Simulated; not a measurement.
# WSSe/WSSe (bilayer of trigonal-prismatic sheets): band gap by G0W0 on PBE

Wanted: the gap of WSSe/WSSe (bilayer of trigonal-prismatic sheets) with a many-body correction, and the time that it takes.

Main program and level: unnamed code; PBE, then G0W0 on it, plane waves, PAW.

## Step 1: Starting point

The cell holds 6 atoms: 2 W, 2 S and 2 Se. Its edges and angles: a = 3.252 Å, b = 3.252 Å, c = 46.200 Å, α = 90.0°, β = 90.0°, γ = 120.0°. Regions: layer 1 (WSSe), 3 atoms (1 W, 1 S and 1 Se); layer 2 (WSSe), 3 atoms (1 W, 1 S and 1 Se). Vacuum lies along c.

The start is a generated structure, not a measured one. At the settings of the band run the largest force is still 0.13 eV/Å. Spin-orbit coupling is left out unless a step names it. The Coulomb interaction is cut off across the vacuum.

## Step 2: Relaxing the structure

The structure is relaxed first.

This step: DFT, PBE-D3(BJ), plane waves, PAW; PAW set soft_1.

File input.yaml:

```yaml
crystal:
  lattice:
    - [3.2525, 0.0, 0.0]
    - [-1.62625, 2.8167476258, 0.0]
    - [0.0, 0.0, 46.2]
  atoms:
    - { symbol: W, position: [0.3333333333, 0.6666666667, 0.4324675325] }
    - { symbol: S, position: [0.6666666667, 0.3333333333, 0.4675324675] }
    - { symbol: Se, position: [0.6666666667, 0.3333333333, 0.3974025974] }
    - { symbol: W, position: [0.0, 0.0, 0.5675324675] }
    - { symbol: S, position: [0.3333333333, 0.6666666667, 0.5324675325] }
    - { symbol: Se, position: [0.3333333333, 0.6666666667, 0.6025974026] }
  periodic: [true, true, false]
kpoints:
  mp_grid: { grid: [9, 9, 1] }
hamiltonian:
  xc: pbe
  dispersion: d3bj
  pseudopotentials: { kind: paw, paw: { folder: soft_1 } }
scf:
  occupations: { method: fermi_dirac, width: 0.02 }
relax:
  f_tol: 0.01
  max_steps: 100
  cell: {}
```

On the command line:

```bash
$ dft run input.yaml --threads 4 --pin off --max-ram 17510MiB --backend cpu --events-out ev --progress --plain --runs-dir out
```

Numbers of over 12 decimals in the logs are rounded to 6 here.

Output:

```text
Engine: dft, aarch64-unknown-linux-gnu
Pseudopotentials: kind: paw
Pseudopotential: W, paw, valence charge 14, recommended cutoff 420 eV (normal), soft_1/W.paw
Pseudopotential: S, paw, valence charge 6, recommended cutoff 420 eV (normal), soft_1/S.paw
Pseudopotential: Se, paw, valence charge 16, recommended cutoff 420 eV (normal), soft_1/Se.paw
Functional definition: PBE
  parameter kappa = 0.804
  parameter beta = 0.066725
  exchange = pbe_x(kappa = kappa, mu = beta*pi^2/3)
  correlation = pbe_c(beta = beta)
Crystal: 6 atoms, lattice volume = 423.260 Å³
Basis set: ecut = 420 eV, 8423 PW (Γ), exchange–correlation on 48×48×640 points (8 copies of the dense FFT grid, shifted against one another)
Bands: 44, of which v1, the nominal top of the filled ones, is band 36 counted from 1 (35 counted from 0)
Symmetry: 6 space group operations
Space group: P3m1 (ITA 156), of the structure as read, at distance tolerance 7.5e-5 Å
k-points: 12 of 81 (time reversal used)
Non-local potential: W, projectors of the file, l = 0: 3, l = 1: 2, l = 2: 2, l = 3: 1
Non-local potential: S, projectors of the file, l = 0: 2, l = 1: 2, l = 2: 1
Non-local potential: Se, projectors of the file, l = 0: 2, l = 1: 2, l = 2: 3, l = 3: 1
PAW form: soft (Blöchl's): semilocal exchange-correlation on the pseudo side does not see the compensation charge
PAW one-centre angular grid: W, 590 points (default); XC on 64 Gauss nodes
PAW one-centre angular grid: S, 110 points (default); XC on 64 Gauss nodes
PAW one-centre angular grid: Se, 590 points (default); XC on 64 Gauss nodes
Initial density: superposition of atomic densities (neutral atoms: chi_scale 0, normalization atom)
Initial wavefunctions: pseudopotential atomic-orbital guess
Functional: x = pbe(κ = 0.804, μ = 0.219515), c = pbe(β = 0.066725)
SCF iter   1: F=—  HF=-33520.874907 eV  |F-HF|=—  |Δ(HF+E_count)|=         —  Δρ=2.10e-2  dr2=2.59e0  ethr=3.10e-3  ⟨swp⟩=18.2  Hψ=3735  notcnv=0
preconditioner: auto → Resta (q_TF=auto, 2.031 Å⁻¹)  ε∞=2.5  [insulator: Δε(μ)=1.358 eV  Ē_g=8.714 eV  σ=0.020 eV  W_gap=1.00  n_scr=28 (ndim 8)  ℏωp=10.8 eV  f_vac=0.711  D(μ)=0.00/eV (n_scr^D=0)  ε∞_Penn≈2.5  vacuum switching on, ρ_ref=5.5e-3 e/Å³]
SCF iter   2: F=—  HF=-33520.361556 eV  |F-HF|=—  |Δ(HF+E_count)|=   5.13e-1  Δρ=1.01e-2  dr2=1.32e0  ethr=3.10e-3  ⟨swp⟩=3.7  Hψ=1023  notcnv=0  defer=32
SCF iter   3: F=—  HF=-33520.348816 eV  |F-HF|=—  |Δ(HF+E_count)|=   1.27e-2  Δρ=7.56e-3  dr2=1.47e0  ethr=1.83e-3  ⟨swp⟩=4.3  Hψ=961  notcnv=0  defer=34
SCF iter   4: F=—  HF=-33520.202355 eV  |F-HF|=—  |Δ(HF+E_count)|=   1.46e-1  Δρ=2.42e-3  dr2=2.46e-2  ethr=1.83e-3  ⟨swp⟩=3.2  Hψ=775  notcnv=0  defer=32
SCF iter   5: F=—  HF=-33520.212558 eV  |F-HF|=—  |Δ(HF+E_count)|=   1.02e-2  Δρ=1.63e-3  dr2=1.30e-2  ethr=3.42e-5  ⟨swp⟩=3.9  Hψ=1220  notcnv=0  defer=32
SCF iter   6: F=—  HF=-33520.210853 eV  |F-HF|=—  |Δ(HF+E_count)|=   1.71e-3  Δρ=5.68e-4  dr2=2.03e-3  ethr=1.80e-5  ⟨swp⟩=3.4  Hψ=1008  notcnv=0  defer=32
SCF iter   7: F=—  HF=-33520.210876 eV  |F-HF|=—  |Δ(HF+E_count)|=   2.29e-5  Δρ=1.97e-4  dr2=9.73e-4  ethr=2.82e-6  ⟨swp⟩=3.3  Hψ=1003  notcnv=0  defer=32
SCF iter   8: F=—  HF=-33520.210820 eV  |F-HF|=—  |Δ(HF+E_count)|=   5.54e-5  Δρ=1.05e-4  dr2=4.39e-5  ethr=1.35e-6  ⟨swp⟩=2.8  Hψ=738  notcnv=0  defer=32
SCF iter   9: F=—  HF=-33520.210730 eV  |F-HF|=—  |Δ(HF+E_count)|=   9.02e-5  Δρ=4.14e-5  dr2=1.88e-5  ethr=6.10e-8  ⟨swp⟩=4.0  Hψ=1195  notcnv=0  defer=32
SCF iter  10: F=—  HF=-33520.210729 eV  |F-HF|=—  |Δ(HF+E_count)|=   1.09e-6  Δρ=1.82e-5  dr2=3.93e-6  ethr=2.61e-8  ⟨swp⟩=2.9  Hψ=824  notcnv=0  defer=32
SCF iter  11: F=—  HF=-33520.210729 eV  |F-HF|=—  |Δ(HF+E_count)|=   1.13e-7  Δρ=6.79e-6  dr2=4.78e-7  ethr=5.45e-9  ⟨swp⟩=3.2  Hψ=974  notcnv=0  defer=32
SCF iter  12: F=-33520.210729 eV  HF=-33520.210729 eV  |F-HF|=4.45e-8  |Δ(HF+E_count)|=   8.32e-9  Δρ=2.30e-6  dr2=2.97e-8  ethr=1.39e-10  ⟨swp⟩=5.6  Hψ=2737  notcnv=0
SCF 1 converged in 12 iterations: F = -33520.210729 eV  dr2 = 2.97e-8
  greatest PAW one-centre occupation: 1.000 electrons in one spin orbital (limit 2), on the Se atom at site 2 (counted from 0), in its partial waves of l = 2
relax step   1: F+E_penalty+E_count = -33520.21072901 eV  Δ(F+E_penalty+E_count) = +0.000e0 eV  max|allowed force component| = 2.695e0 eV/Å  Δτ_max = 0.0000 Å  P = -2.501 N/m  Ω = 423.260 Å³  fix = [c, alpha, beta]  reactions: c -0.000 N/m  (12 SCF iters, dr2 threshold 1.00e-7 eV, accepted)
[...]
relax step   2: F+E_penalty+E_count = -33520.37184876 eV  Δ(F+E_penalty+E_count) = -1.611e-1 eV  max|allowed force component| = 1.500e0 eV/Å  Δτ_max = 0.1922 Å  P = +1.447 N/m  Ω = 408.920 Å³  energy of the carried Pulay correction = +1.035e-3 eV  fix = [c, alpha, beta]  reactions: c +0.000 N/m  (10 SCF iters, dr2 threshold 6.00e-7 eV, accepted)
[...]
relax step   3: F+E_penalty+E_count = -33520.46872148 eV  Δ(F+E_penalty+E_count) = -9.687e-2 eV  max|allowed force component| = 1.319e-1 eV/Å  Δτ_max = 0.0648 Å  P = -1.281 N/m  Ω = 418.111 Å³  energy of the carried Pulay correction = +3.676e-4 eV  fix = [c, alpha, beta]  reactions: c -0.000 N/m  (10 SCF iters, dr2 threshold 6.00e-7 eV, accepted)
[...]
relax step   4: F+E_penalty+E_count = -33520.47241442 eV  Δ(F+E_penalty+E_count) = -3.693e-3 eV  max|allowed force component| = 4.720e-2 eV/Å  Δτ_max = 0.0149 Å  P = +0.001 N/m  Ω = 415.380 Å³  energy of the carried Pulay correction = +5.644e-4 eV  fix = [c, alpha, beta]  reactions: c +0.000 N/m  (7 SCF iters, dr2 threshold 6.00e-7 eV, accepted)
[...]
relax step   5: F+E_penalty+E_count = -33520.47253498 eV  Δ(F+E_penalty+E_count) = -1.206e-4 eV  max|allowed force component| = 2.247e-2 eV/Å  Δτ_max = 0.0183 Å  P = -0.099 N/m  Ω = 415.192 Å³  energy of the carried Pulay correction = +5.779e-4 eV  fix = [c, alpha, beta]  reactions: c -0.000 N/m  (8 SCF iters, dr2 threshold 1.39e-7 eV, accepted)
[...]
relax step   6: F+E_penalty+E_count = -33520.47268376 eV  Δ(F+E_penalty+E_count) = -1.488e-4 eV  max|allowed force component| = 4.085e-3 eV/Å  Δτ_max = 0.0085 Å  P = -0.001 N/m  Ω = 415.002 Å³  energy of the carried Pulay correction = +5.917e-4 eV  fix = [c, alpha, beta]  reactions: c -0.000 N/m  (9 SCF iters, dr2 threshold 3.16e-8 eV, accepted)
[...]
relax step   7: F+E_penalty+E_count = -33520.47210433 eV  Δ(F+E_penalty+E_count) = +5.794e-4 eV  max|allowed force component| = 3.963e-3 eV/Å  Δτ_max = 0.0000 Å  P = -0.003 N/m  Ω = 415.002 Å³  fix = [c, alpha, beta]  reactions: c -0.000 N/m  stress off target by 2.88e-3 N/m on what of the cell is left free  SCF on the basis re-selected at this cell (its energy is not comparable with the rows above)  (9 SCF iters)
basis re-selected at this cell: Δ(F+E_penalty+E_count) = +5.794e-4 eV, ΔP = -0.002 N/m vs the last step (what re-selecting the basis moved, of the pressure what is left beyond the Pulay correction that the steps carried, after the strain that the cell walked since its last selection, with what the two solves' SCF thresholds leave and, on support functions, any second-order correction that the steps lacked; it is no m [...]
SCF converged after 9 iterations
Free energy (F): -33520.472104 eV
Harris-Foulkes:  -33520.472104 eV  (|F-HF|=9.46e-11)
Internal energy: -33520.472104 eV  (E = F + TS)
E sigma→0 (E₀):  -33520.472104 eV
Fermi energy:    -3.868656 eV
--- Per-component energies (eV) ---
  E_band       = -2258.219725
  E_kinetic    = 1279.399783
  E_local      = -388987.442914  (includes V_loc(G=0)·N_el)
  E_nonlocal   = -690.134499
  E_hartree    = 193834.910576
  E_xc         = -884.950958
  E_vxc        = -811.116306  (∫ρ·V_xc dr)
  E_paw        = -22632.095386  (= ΣΔE_a)
  E_vpaw       = -718.746690  (= ΣTr[D̂ρ^β])
  E_aug_tail   = -0.000432  (compensation charges beyond the density's cutoff)
  E_ewald      = 184562.156638
  E_disp       = -2.314914  (pairwise vdW)
  E_smearing   = -0.000000  (= −TS)
  E_closure    = 0.000000  (closes the sum)
  Σ components = -33520.472104   (vs F -33520.472104, Δ=0.00e0)
--- Forces (eV/Å), atoms counted from 1 ---
  atom   1  W      0.00000000     0.00000000     0.00178854
  atom   2  S      0.00000000     0.00000000    -0.00379663
  atom   3  Se    -0.00000000    -0.00000000    -0.00026391
  atom   4  W      0.00000000     0.00000000    -0.00160953
  atom   5  S      0.00000000     0.00000000     0.00396279
  atom   6  Se     0.00000000    -0.00000000    -0.00008090
  max |Σ_I F_I| component: 3.60e-7 eV/Å
--- 2D stress c σ (N/m, compression-positive) ---
       -0.002881       0.000000      -0.000000
        0.000000      -0.002881      -0.000000
       -0.000000      -0.000000      -0.000000
  P = ½ c Tr σ = -0.0029 N/m
--- Relaxed structure (6 steps of the walk, 6 accepted, 1 SCFs on fresh bases) ---
  F+E_penalty+E_count = -33520.47210433 eV   max|allowed force component| = 3.963e-3 eV/Å   (the final SCF, on the basis selected at the relaxed cell)
  cell:  # Å, volume = 415.0021 Å³
    - [3.220615, 0.0, 0]
    - [-1.610308, 2.789134, 0]
    - [0, 0, 46.2]
  atoms:
    - { symbol: W, position: [0.333333, 0.666667, 0.435567] }
    - { symbol: S, position: [0.666667, 0.333333, 0.468894] }
    - { symbol: Se, position: [0.666667, 0.333333, 0.398388] }
    - { symbol: W, position: [-2.177572528613919e-17, -3.392348130790114e-17, 0.564420] }
    - { symbol: S, position: [0.333333, 0.666667, 0.531116] }
    - { symbol: Se, position: [0.333333, 0.666667, 0.601614] }
```

Elapsed: 42 s, on 4 threads of Arm Neoverse V1, shared host; peak memory 0.84 GiB; 2.6 min of CPU time.

Relaxation path:

```
step  energy less that of the first step (eV)  largest force component (eV/Å)  volume (Å³)
   1                                   0.0000                          2.6947       423.26
   2                                  -0.1611                          1.4995       408.92
   3                                  -0.2580                          0.1319       418.11
   4                                  -0.2617                          0.0472       415.38
   5                                  -0.2618                          0.0225       415.19
   6                                  -0.2620                          0.0041       415.00
  7*                                  -0.2614                          0.0040       415.00
```

Relaxation steps marked * repeat the geometry before them on a plane-wave basis chosen anew for their cell, so energy and pressure can jump there.

Forces are held to the 6 operations that the run works with; a distortion that breaks them can't arise in this run.

```
cell as run  before  after  change
      a (Å)   3.252  3.221  -1.0 %
      b (Å)   3.252  3.221  -1.0 %
```

The atoms that moved most (Å, along periodic axes as changes of fractional coordinates times the final cell, across vacuum about the mean position):

```
atom     dx     dy      dz  length
  W4  0.000  0.000  -0.144   0.144
  W1  0.000  0.000   0.143   0.143
  S2  0.000  0.000   0.063   0.063
  S5  0.000  0.000  -0.062   0.062
 Se3  0.000  0.000   0.046   0.046
 Se6  0.000  0.000  -0.045   0.045
```

Final coordinates:

```xyz
6
Lattice="3.2206 0.0000 0.0000 -1.6103 2.7891 0.0000 0.0000 0.0000 46.2000" Properties=species:S:1:pos:R:3
W     0.0000    1.8594   20.1232
S     1.6103    0.9297   21.6629
Se    1.6103    0.9297   18.4055
W     0.0000    0.0000   26.0762
S     0.0000    1.8594   24.5376
Se    0.0000    1.8594   27.7946
```

## Step 3: Bands along the symmetry lines

Levels along a band path and on the mesh show where this functional puts the band edges.

This step: DFT, PBE, plane waves, PAW; PAW set soft_1.

The cell differs from the one that the last finished run ended in (c 46.200 → 42.000 Å).

File input.yaml:

```yaml
crystal:
  lattice:
    - [3.2206150645, 0.0, 0.0]
    - [-1.6103075322, 2.7891344616, 0.0]
    - [0.0, 0.0, 42.0]
  atoms:
    - { symbol: W, position: [0.3333333333, 0.6666666667, 0.4291221731] }
    - { symbol: S, position: [0.6666666667, 0.3333333333, 0.465782049] }
    - { symbol: Se, position: [0.6666666667, 0.3333333333, 0.3882257129] }
    - { symbol: W, position: [0.0, 0.0, 0.5708609256] }
    - { symbol: S, position: [0.3333333333, 0.6666666667, 0.534226794] }
    - { symbol: Se, position: [0.3333333333, 0.6666666667, 0.6117742871] }
  periodic: [true, true, false]
kpoints:
  mp_grid: { grid: [9, 9, 1] }
  band_path:
    path:
      - [0, 0, 0]
      - [0.5, 0, 0]
      - [0.3333333333333, 0.3333333333333, 0]
      - [0, 0, 0]
    npoints: 10
hamiltonian:
  xc: pbe
  pseudopotentials: { kind: paw, paw: { folder: soft_1 } }
scf:
  occupations: { method: fermi_dirac, width: 0.02 }
  n_extra_bands: 6
output:
  eigenvalues: true
  forces: true
  stress: true
  write_density: true
  write_potential: true
  elf: true
  volumetric_format: npy
```

Output:

```text
[...]
Crystal: 6 atoms, lattice volume = 377.275 Å³
Basis set: ecut = 420 eV, 7485 PW (Γ), exchange–correlation on 48×48×576 points (8 copies of the dense FFT grid, shifted against one another)
Bands: 42, of which v1, the nominal top of the filled ones, is band 36 counted from 1 (35 counted from 0)
Symmetry: 6 space group operations
[...]
k-points: 12 of 81 (time reversal used)
[...]
SCF iter   1: F=—  HF=-33518.884906 eV  |F-HF|=—  |Δ(HF+E_count)|=         —  Δρ=2.21e-2  dr2=3.00e0  ethr=3.10e-3  ⟨swp⟩=15.2  Hψ=3264  notcnv=0
[...]
SCF iter  12: F=-33518.157189 eV  HF=-33518.157189 eV  |F-HF|=2.67e-8  |Δ(HF+E_count)|=   7.70e-8  Δρ=3.13e-6  dr2=4.68e-8  ethr=1.39e-10  ⟨swp⟩=27.2  Hψ=6020  notcnv=0
SCF 1 converged in 12 iterations: F = -33518.157189 eV  dr2 = 4.68e-8
[...]
NSCF: frozen V_eff on 31 k-points
WARN: The input density's exchange-correlation potential varies sharply where the density is thin. Do not read a vacuum level from v_tot or v_xc, or from such a field of the output density. On a cell that repeats whose density bears no net charge and no dipole along the vacuum's axis use v_es (v_loc + v_h of the components); under efield.dipole_correction with no amplitude use v_es + v_field, which holds any external [...]
SCF converged after 12 iterations
Free energy (F): -33518.157189 eV
[...]
Internal energy: -33518.157189 eV  (E = F + TS)
E sigma→0 (E₀):  -33518.157189 eV
Fermi energy:    -3.868942 eV
[...]
--- Forces (eV/Å), atoms counted from 1 ---
  atom   1  W      0.00000000     0.00000000    -0.08207980
  atom   2  S      0.00000000    -0.00000000    -0.02317824
  atom   3  Se    -0.00000000    -0.00000000    -0.12725743
  atom   4  W      0.00000000     0.00000000     0.08319370
  atom   5  S     -0.00000000    -0.00000000     0.02246517
  atom   6  Se     0.00000000    -0.00000000     0.12686444
  max |Σ_I F_I| component: 7.86e-6 eV/Å
--- 2D stress c σ (N/m, compression-positive) ---
        4.278510      -0.000000       0.000000
       -0.000000       4.278510       0.000000
        0.000000       0.000000       0.000000
  P = ½ c Tr σ = 4.2785 N/m
--- Band table (eV; the first three rows and the last of 12) ---
  k-point 0: bands = [... 32 lower, -6.2036, -6.2036, -5.4937, -4.3972, -2.1566, -2.1566, -2.0006, -2.0006, ... 2 higher]
  k-point 1: bands = [... 32 lower, -6.3781, -6.2624, -5.5086, -4.7461, -2.5093, -2.4092, -2.2272, -2.1800, ... 2 higher]
  k-point 2: bands = [... 32 lower, -6.6091, -6.5418, -5.8211, -5.5703, -3.1092, -2.8211, -2.5188, -2.3473, ... 2 higher]
  k-point 11: bands = [... 32 lower, -7.4866, -7.3248, -5.0783, -4.9809, -3.2631, -3.1771, -2.0624, -1.9859, ... 2 higher]
```

It took 15 s on 4 threads; peak memory 0.9 GiB; 59 s of CPU time.

This step gave:

```
filled bands                    : 36
gap                             : 1.024 eV
valence top at                  : Γ
conduction bottom at            : k = (0.167, 0.167, 0.000)
least direct gap                : 1.718 eV
cell height                     : 42 Å
thickness between outer atoms   : 9.389 Å
ionisation potential (top face) : 4.443 eV
electron affinity (top face)    : 3.418 eV
```

Over mesh and path the gap is 1.024 eV, from k = Γ to k = (0.167, 0.167, 0.000). The least direct gap found is 1.718 eV, at k = (0.333, 0.333, 0.000). On the 9×9×1 mesh alone the same run gives 1.107 eV, so that mesh misses an edge of PBE: 1.107 − 1.024 = +0.083 eV. The program's warnings for this run: xc potential rough in thin density.

Electronic bands along the path, in eV, zero at the top of the highest nominally filled band:

```
  point  band 33  band 34  band 35  band 36  band 37  band 38  band 39  band 40
      Γ    -1.81    -1.81    -1.10     0.00     2.24     2.24     2.40     2.40
halfway    -2.23    -2.14    -1.57    -1.36     1.28     1.59     1.82     1.99
      M    -1.67    -1.65    -1.53    -1.49     2.07     2.16     2.33     2.46
halfway    -2.89    -2.73    -1.06    -0.92     1.75     1.83     2.60     2.72
      K    -3.09    -2.93    -0.68    -0.58     1.13     1.22     2.33     2.41
halfway    -2.14    -2.00    -1.40    -1.31     1.02     1.32     1.94     2.03
      Γ    -1.81    -1.81    -1.10     0.00     2.24     2.24     2.40     2.40
```

Valence density in the ca plane at fractional y = 0.667, with atoms of W and S and Se within 0.2 Å of it. It is the smooth field of the valence electrons, not physical close to the nuclei.

Values in e/Å³, 5 rows by 16 columns, each cell a mean:
```
0.0 0.0 0.0 0.0 0.0 0.0 0.2 0.5 0.3 0.3 0.5 0.2 0.1 0.2 0.5 0.6
0.0 0.0 0.0 0.0 0.0 0.0 0.2 0.4 0.5 0.5 0.4 0.2 0.1 0.4 0.4 0.4
0.0 0.0 0.0 0.0 0.0 0.0 0.1 0.2 2.2 3.2 0.3 0.1 0.4 0.9 0.6 0.4
0.0 0.0 0.0 0.0 0.0 0.0 0.0 0.2 2.9 4.1 0.3 0.1 0.5 0.8 0.6 0.4
0.0 0.0 0.0 0.0 0.0 0.0 0.1 0.3 0.9 1.2 0.3 0.1 0.2 0.7 0.5 0.4
```
Columns run along c (16.0 Å, from fractional 0.22 to 0.60 of the cell), rows up along a (3.2 Å). Atoms in or near the plane, at fractional coordinates: W at (0.43, 0.33), S at (0.53, 0.33).

Electrostatic potential energy in the ca plane at fractional y = 0.667, with atoms of W and S and Se within 0.2 Å of it. With pseudopotentials it is smooth inside the atoms' cores, unlike the true potential.

Ten even steps from '0' (-48 eV) to '9' (0 eV), each cell a mean:
```
99999999999999866888888877899999998755688999
99999999999999766788888877899999998755689999
99999999999999887887667888999998888777788778
99999999999999998852014789999985236888875556
99999999999999999730001689999961102789856985
99999999999999999720001689999961102789857995
99999999999999999851003789999984115888865655
99999999999999888876557888999998778877787678
```
Columns run along c (16.0 Å, from fractional 0.26 to 0.64 of the cell; values clipped at the 3rd and 97th percentile), rows up along a (3.2 Å). Atoms in or near the plane, at fractional coordinates: W at (0.43, 0.33), S at (0.53, 0.33), Se at (0.61, 0.33).

[end of part 1 of 2]

[Paths, hosts, dates, memory and timing lines, banners, echoed tables and standing remarks are left out of the program output.]

[Logs are printed without paths, hosts, clocks, repeated set-up lines and the standing remarks that a program may print on its own settings, such as how far it seeks lower states.]

[Runs of the session that timed out or met a known fault of the program may be left out.]

[Cells called generated may have been cut or substituted from an entry of the Crystallography Open Database or the Materials Project.]

[Hosts, paths, dates, database ids (printed as entryN), source tags and the programs' standing remarks are cut or masked in the printed files.]
